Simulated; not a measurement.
**Screened interactions in SrNiO3 (cubic perovskite) (Pm-3m)**

Wanted: the parameters of a Hubbard-Kanamori model for SrNiO3 (cubic perovskite) (Pm-3m).

Main program and level: unnamed code; non-magnetic LDA, then constrained RPA, plane waves, PAW.

The structure was built from a prototype and need not be the compound's stable phase.

## 1. The structure

The structure is cubic, space group Pm-3m (No. 221). The conventional cell has a = 3.732 Å, b = 3.732 Å, c = 3.732 Å, α = 90.00°, β = 90.00°, γ = 90.00°. Nearest to Sr lie 12 O at 2.64 Å. Nearest to Ni lie 6 O at 1.87 Å. Nearest to O lie 2 Ni at 1.87 Å and 4 Sr at 2.64 Å. Farther neighbours and most contacts between anions are not listed.

Structure file:

```cif
data_structure
_symmetry_space_group_name_H-M 'Pm-3m'
_symmetry_Int_Tables_number 221
_cell_length_a 3.7316
_cell_length_b 3.7316
_cell_length_c 3.7316
_cell_angle_alpha 90.000
_cell_angle_beta 90.000
_cell_angle_gamma 90.000
_cell_volume 51.96
loop_
_atom_site_label
_atom_site_type_symbol
_atom_site_symmetry_multiplicity
_atom_site_Wyckoff_symbol
_atom_site_fract_x
_atom_site_fract_y
_atom_site_fract_z
_atom_site_occupancy
Sr1 Sr 1 a 0.00000 0.00000 0.00000 1
Ni1 Ni 1 b 0.50000 0.50000 0.50000 1
O1 O 3 c 0.00000 0.50000 0.50000 1
```

The structure was relaxed with LDA. The structure type comes from a generator and need not be one that this composition takes. The structure was generated from a model, not taken from a measurement. The runs that relaxed it are not among those shown. The program's search for lower electronic states was switched off, so nothing shows that the state found is the lowest. The default PAW set here is soft_2. Its files were made with PBE.

## 2. LDA bands and orbital weights

This step: DFT, LDA, plane waves, PAW.

input.yaml reads:

```yaml
crystal:
  lattice:
    - [0.0, -3.73164954, 0.0]
    - [0.0, 0.0, 3.73164954]
    - [-3.73164954, 0.0, 0.0]
  atoms:
    - { symbol: Sr, position: [0.0, 0.0, 0.0] }
    - { symbol: Ni, position: [0.5, 0.5, 0.5] }
    - { symbol: O, position: [0.5, 0.5, 0.0] }
    - { symbol: O, position: [0.5, 0.0, 0.5] }
    - { symbol: O, position: [0.0, 0.5, 0.5] }
kpoints:
  mp_grid: { grid: [8, 8, 8] }
  band_path:
    path:
      - [[0.0, 0.0, 0.0], [0.0, 0.5, 0.0], [0.5, 0.5, 0.0], [0.0, 0.0, 0.0], [0.5, 0.5, 0.5], [0.0, 0.5, 0.0]]
      - [[0.5, 0.5, 0.5], [0.5, 0.5, 0.0]]
    npoints: 10
hamiltonian:
  xc: lda
scf:
  occupations: { method: gaussian, width: 0.08 }
  n_extra_bands: 19
  max_iter: 150
  lower_state_search: "off"
output:
  eigenvalues: true
  forces: true
  stress: true
  fatbands: true
  write_density: true
  write_potential: true
  elf: true
  volumetric_format: npy
```

The run is started by

```sh
> dft run input.yaml --threads 4 --pin off --max-ram 9216MiB --backend cpu --events-out ev --progress --plain --runs-dir out
```

Numbers of over 12 decimals in the logs are rounded to 6 here.

Log:

```text
scf.n_extra_bands = 19 over 23 filled bands (N_el = 46.0): the run solves 42 bands
Engine: dft, aarch64-unknown-linux-gnu
Pseudopotentials: kind: paw
Pseudopotential: Sr, paw, valence charge 10, recommended cutoff 420 eV (normal), Sr.paw
Pseudopotential: Ni, paw, valence charge 18, recommended cutoff 420 eV (normal), Ni.paw
Pseudopotential: O, paw, valence charge 6, recommended cutoff 420 eV (normal), O.paw
Functional definition: SPW92
  exchange = slater_x
  correlation = pw_c
Crystal: 5 atoms, lattice volume = 51.964 Å³
Basis set: ecut = 420 eV, 1021 PW (Γ)
Bands: 42, of which v1, the nominal top of the filled ones, is band 23 counted from 1 (22 counted from 0)
Symmetry: 48 space group operations
Space group: Pm-3m (ITA 221), of the structure as read, at distance tolerance 3.7e-5 Å
k-points: 35 of 512
Non-local potential: Sr, projectors of the file, l = 0: 3, l = 1: 2, l = 2: 2
Non-local potential: Ni, projectors of the file, l = 0: 3, l = 1: 2, l = 2: 3, l = 3: 1
Non-local potential: O, projectors of the file, l = 0: 2, l = 1: 2, l = 2: 1
PAW form: soft (Blöchl's): semilocal exchange-correlation on the pseudo side does not see the compensation charge
PAW frozen core: Sr, regenerated for the run's functional, and the local potential with it (the file was generated under x = pbe(κ = 0.804, μ = 0.219515), c = pbe(β = 0.066725))
PAW frozen core: Ni, regenerated for the run's functional, and the local potential with it (the file was generated under x = pbe(κ = 0.804, μ = 0.219515), c = pbe(β = 0.066725))
PAW frozen core: O, regenerated for the run's functional, and the local potential with it (the file was generated under x = pbe(κ = 0.804, μ = 0.219515), c = pbe(β = 0.066725))
PAW one-centre angular grid: Sr, 110 points (default); XC on 64 Gauss nodes
PAW one-centre angular grid: Ni, 590 points (default); XC on 64 Gauss nodes
PAW one-centre angular grid: O, 110 points (default); XC on 64 Gauss nodes
Initial density: superposition of atomic densities (neutral atoms: chi_scale 0, normalization atom), corrected by the library's trained network
Initial wavefunctions: pseudopotential atomic-orbital guess
Functional: x = slater, c = lda
SCF iter   1: F=—  HF=-10884.166784 eV  |F-HF|=—  |Δ(HF+E_count)|=         —  Δρ=4.52e-2  dr2=9.66e-1  ethr=1.77e-3  ⟨swp⟩=6.9  Hψ=7137  notcnv=0  defer=310
preconditioner: auto → Kerker (q_TF=auto, 2.673 Å⁻¹)  [metal: Δε(μ)=0.036 eV  Ē_g=20.746 eV  σ=0.080 eV  W_gap=0.25  n_scr=18 (ndim 8)  ℏωp=30.9 eV  f_vac=0.000  D(μ)=5.82/eV (n_scr^D=80)]
SCF iter   2: F=—  HF=-10884.101136 eV  |F-HF|=—  |Δ(HF+E_count)|=   6.56e-2  Δρ=2.32e-2  dr2=2.72e-1  ethr=1.77e-3  ⟨swp⟩=1.7  Hψ=1786  notcnv=0  defer=352
SCF iter   3: F=—  HF=-10884.072542 eV  |F-HF|=—  |Δ(HF+E_count)|=   2.86e-2  Δρ=2.66e-3  dr2=1.29e-3  ethr=5.91e-4  ⟨swp⟩=2.5  Hψ=1607  notcnv=0  defer=377
SCF iter   4: F=—  HF=-10884.072222 eV  |F-HF|=—  |Δ(HF+E_count)|=   3.20e-4  Δρ=1.36e-3  dr2=5.02e-4  ethr=2.80e-6  ⟨swp⟩=2.1  Hψ=1842  notcnv=0  defer=377
SCF iter   5: F=—  HF=-10884.072191 eV  |F-HF|=—  |Δ(HF+E_count)|=   3.11e-5  Δρ=3.50e-4  dr2=5.67e-5  ethr=1.09e-6  ⟨swp⟩=1.0  Hψ=1092  notcnv=0  defer=377
SCF iter   6: F=—  HF=-10884.072176 eV  |F-HF|=—  |Δ(HF+E_count)|=   1.44e-5  Δρ=1.71e-4  dr2=1.86e-5  ethr=1.23e-7  ⟨swp⟩=1.0  Hψ=1092  notcnv=0  defer=377
SCF iter   7: F=—  HF=-10884.072171 eV  |F-HF|=—  |Δ(HF+E_count)|=   5.35e-6  Δρ=4.20e-5  dr2=1.82e-6  ethr=4.04e-8  ⟨swp⟩=2.4  Hψ=1510  notcnv=0  defer=377
SCF iter   8: F=-10884.072170 eV  HF=-10884.072170 eV  |F-HF|=8.66e-8  |Δ(HF+E_count)|=   6.71e-7  Δρ=1.37e-5  dr2=9.88e-8  ethr=2.17e-10  ⟨swp⟩=16.3  Hψ=12245  notcnv=0
SCF 1 converged in 8 iterations: F = -10884.072170 eV  dr2 = 9.88e-8
  greatest PAW one-centre occupation: 1.001 electrons in one spin orbital (limit 2), on the Ni atom at site 1 (counted from 0), in its partial waves of l = 1
NSCF: frozen V_eff on 62 k-points
SCF converged after 8 iterations
Free energy (F): -10884.072170 eV
Harris-Foulkes:  -10884.072170 eV  (|F-HF|=8.66e-8)
Internal energy: -10884.050350 eV  (E = F + TS)
E sigma→0 (E₀):  -10884.061260 eV
Entropy (-TS):   -0.021820 eV (-4.364 meV/atom)
Fermi energy:    10.770640 eV
--- Per-component energies (eV) ---
  E_band       = -406.634493
  E_kinetic    = 1048.764110
  E_local      = -6007.460285  (includes V_loc(G=0)·N_el)
  E_nonlocal   = 988.297620
  E_hartree    = 2389.300281
  E_xc         = -475.605817
  E_vxc        = -553.529193  (∫ρ·V_xc dr)
  E_paw        = -4591.739955  (= ΣΔE_a)
  E_vpaw       = -661.313177  (= ΣTr[D̂ρ^β])
  E_aug_tail   = 0.007284  (compensation charges beyond the density's cutoff)
  E_ewald      = -4236.632608
  E_core_change = 1.019020  (= ΣΔE_core)
  E_smearing   = -0.021820  (= −TS)
  E_closure    = -0.000000  (closes the sum)
  Σ components = -10884.072170   (vs F -10884.072170, Δ=0.00e0)
--- Forces (eV/Å), atoms counted from 1 ---
  atom   1  Sr     0.00000000    -0.00000000     0.00000000
  atom   2  Ni    -0.00000000     0.00000000    -0.00000000
  atom   3  O     -0.00000000    -0.00000000    -0.00000000
  atom   4  O     -0.00000000     0.00000000    -0.00000000
  atom   5  O     -0.00000000     0.00000000     0.00000000
  max |Σ_I F_I| component: 9.49e-29 eV/Å
--- Stress (GPa, compression-positive) ---
       -0.289500      -0.000000       0.000000
       -0.000000      -0.289500       0.000000
        0.000000       0.000000      -0.289500
  P = ⅓ Tr σ = -0.2895 GPa (-2.895 kbar)
--- Band table (eV; the first three rows and the last of 35) ---
  k-point 0: bands = [... 19 lower, 9.5082, 9.5466, 9.5466, 10.3213, 10.3213, 10.3213, 16.6546, 16.6546, ... 15 higher]
  k-point 1: bands = [... 19 lower, 9.5558, 9.6712, 9.6712, 10.3585, 10.3585, 10.7096, 16.9546, 16.9753, ... 15 higher]
  k-point 2: bands = [... 19 lower, 9.5580, 9.7604, 9.7604, 10.5591, 10.5591, 11.3538, 17.7412, 17.7628, ... 15 higher]
  k-point 34: bands = [... 19 lower, 10.8306, 10.8452, 10.8452, 10.8452, 14.2038, 14.2038, 18.6154, 18.6154, ... 15 higher]
```

Elapsed: 3.2 s, on 4 threads of Arm Neoverse V1, shared host; peak memory 0.39 GiB; 12 s of CPU time.

Numbers from this step:

- pressure: -0.2895 GPa

Electronic bands along the path, in eV, zero at the Fermi level:

| point | band 20 | band 21 | band 22 | band 23 | band 24 | band 25 | band 26 | band 27 |
| --- | --- | --- | --- | --- | --- | --- | --- | --- |
| Γ | -1.26 | -1.22 | -1.22 | -0.45 | -0.45 | -0.45 | 5.88 | 5.88 |
| halfway | -1.21 | -1.01 | -1.01 | -0.21 | -0.21 | 0.58 | 6.97 | 6.99 |
| X | -1.21 | -1.08 | -1.08 | 0.13 | 0.13 | 1.23 | 8.08 | 8.45 |
| halfway | -1.03 | -0.52 | -0.28 | -0.05 | -0.03 | 2.40 | 8.57 | 9.54 |
| M | -0.37 | -0.17 | -0.15 | -0.15 | -0.04 | 3.42 | 9.02 | 9.15 |
| halfway | -0.86 | -0.71 | -0.50 | -0.33 | -0.30 | 1.66 | 7.57 | 8.08 |
| Γ | -1.26 | -1.22 | -1.22 | -0.45 | -0.45 | -0.45 | 5.88 | 5.88 |
| halfway | -0.71 | -0.64 | -0.47 | -0.47 | 1.61 | 1.61 | 8.26 | 8.26 |
| R | 0.06 | 0.07 | 0.07 | 0.07 | 3.43 | 3.43 | 7.84 | 7.84 |
| halfway | -0.80 | -0.44 | -0.20 | 0.08 | 1.53 | 2.61 | 8.93 | 9.23 |
| X | -1.21 | -1.08 | -1.08 | 0.13 | 0.13 | 1.23 | 8.08 | 8.45 |
| jump to R | 0.06 | 0.07 | 0.07 | 0.07 | 3.43 | 3.43 | 7.84 | 7.84 |
| halfway | -0.17 | -0.04 | -0.04 | 0.01 | 1.92 | 3.43 | 8.43 | 9.04 |
| M | -0.37 | -0.17 | -0.15 | -0.15 | -0.04 | 3.42 | 9.02 | 9.15 |

Of the projections kept (Ni 3d, O 2p), the largest for each band there; the rest of the weight can lie on other orbitals:

| point | band 20 | band 21 | band 22 | band 23 | band 24 | band 25 | band 26 | band 27 |
| --- | --- | --- | --- | --- | --- | --- | --- | --- |
| Γ | O 2p 0.99 | Ni 3d 0.89 | Ni 3d 0.89 | O 2p 0.98 | O 2p 0.98 | O 2p 0.98 | - | - |
| X | Ni 3d 0.90 | O 2p 0.98 | O 2p 0.98 | O 2p 0.59 | O 2p 0.59 | Ni 3d 0.52 | O 2p 0.07 | O 2p 0.07 |
| M | Ni 3d 0.67 | Ni 3d 0.70 | O 2p 0.49 | O 2p 0.49 | O 2p 0.99 | O 2p 0.61 | O 2p 0.04 | O 2p 0.05 |
| Γ | O 2p 0.99 | Ni 3d 0.89 | Ni 3d 0.89 | O 2p 0.98 | O 2p 0.98 | O 2p 0.98 | - | - |
| R | O 2p 1.00 | Ni 3d 0.55 | Ni 3d 0.55 | Ni 3d 0.55 | O 2p 0.61 | O 2p 0.61 | - | - |
| X | Ni 3d 0.90 | O 2p 0.98 | O 2p 0.98 | O 2p 0.59 | O 2p 0.59 | Ni 3d 0.52 | O 2p 0.07 | O 2p 0.07 |

ELF in the ac plane at fractional y = 0.500, with atoms of Ni and O within 0.2 Å of it. It is the smooth field of the valence electrons, not physical close to the nuclei.

Values, 14 rows by 14 columns, each cell a mean:
```
0.03 0.04 0.11 0.44 0.74 0.81 0.66 0.54 0.72 0.82 0.70 0.31 0.08 0.03
0.09 0.07 0.07 0.24 0.54 0.73 0.74 0.72 0.75 0.70 0.48 0.16 0.07 0.08
0.39 0.28 0.13 0.11 0.24 0.41 0.52 0.55 0.50 0.37 0.20 0.09 0.16 0.31
0.76 0.66 0.40 0.15 0.11 0.15 0.17 0.18 0.17 0.14 0.11 0.20 0.48 0.70
0.84 0.80 0.64 0.26 0.14 0.21 0.26 0.26 0.25 0.19 0.14 0.37 0.70 0.82
0.67 0.73 0.73 0.36 0.17 0.30 0.46 0.50 0.42 0.25 0.17 0.50 0.75 0.72
0.38 0.59 0.73 0.41 0.18 0.31 0.57 0.66 0.50 0.26 0.18 0.55 0.72 0.54
0.56 0.68 0.74 0.38 0.18 0.31 0.51 0.57 0.46 0.26 0.17 0.52 0.74 0.66
0.82 0.80 0.68 0.29 0.15 0.24 0.31 0.31 0.30 0.21 0.15 0.41 0.73 0.81
0.79 0.71 0.46 0.17 0.12 0.15 0.18 0.18 0.17 0.14 0.11 0.24 0.54 0.74
0.53 0.40 0.20 0.10 0.17 0.29 0.38 0.41 0.36 0.26 0.15 0.11 0.24 0.44
0.14 0.10 0.07 0.20 0.46 0.68 0.74 0.73 0.73 0.64 0.40 0.13 0.07 0.11
0.03 0.04 0.10 0.40 0.71 0.80 0.68 0.59 0.73 0.80 0.66 0.28 0.07 0.04
0.02 0.03 0.14 0.53 0.79 0.82 0.56 0.38 0.67 0.84 0.76 0.39 0.09 0.03
```
Columns run along a (3.7 Å), rows up along c (3.7 Å). Atoms in or near the plane, at fractional coordinates: Ni at (0.50, 0.50), O at (0.50, 0.00), O at (0.00, 0.50).

Electrostatic potential energy in the ac plane at fractional y = 0.500, with atoms of Ni and O within 0.2 Å of it. With pseudopotentials it is smooth inside the atoms' cores, unlike the true potential.

Ten even steps from '0' (-60 eV) to '9' (16 eV), each cell a mean:
```
99999632479999
99999855689999
99999988899999
99999876789999
67998633468987
34787300147864
13586200036852
24686200037853
56898522368986
89999866789999
99999988899999
99999865799999
99999643479999
99998521369999
```
Columns run along a (3.7 Å; values clipped at the 3rd and 97th percentile), rows up along c (3.7 Å). Atoms in or near the plane, at fractional coordinates: Ni at (0.50, 0.50), O at (0.50, 0.00), O at (0.00, 0.50).

(Continued in part 2 of 2.)

[Paths, hosts, dates, memory and timing lines, banners, echoed tables and standing remarks are left out of the program output.]

[Logs are printed without paths, hosts, clocks, repeated set-up lines and the standing remarks that a program may print on its own settings, such as how far it seeks lower states.]

[Runs of the session that timed out or met a known fault of the program may be left out.]

[Hosts, paths, dates, database ids (printed as entryN), source tags and the programs' standing remarks are cut or masked in the printed files.]
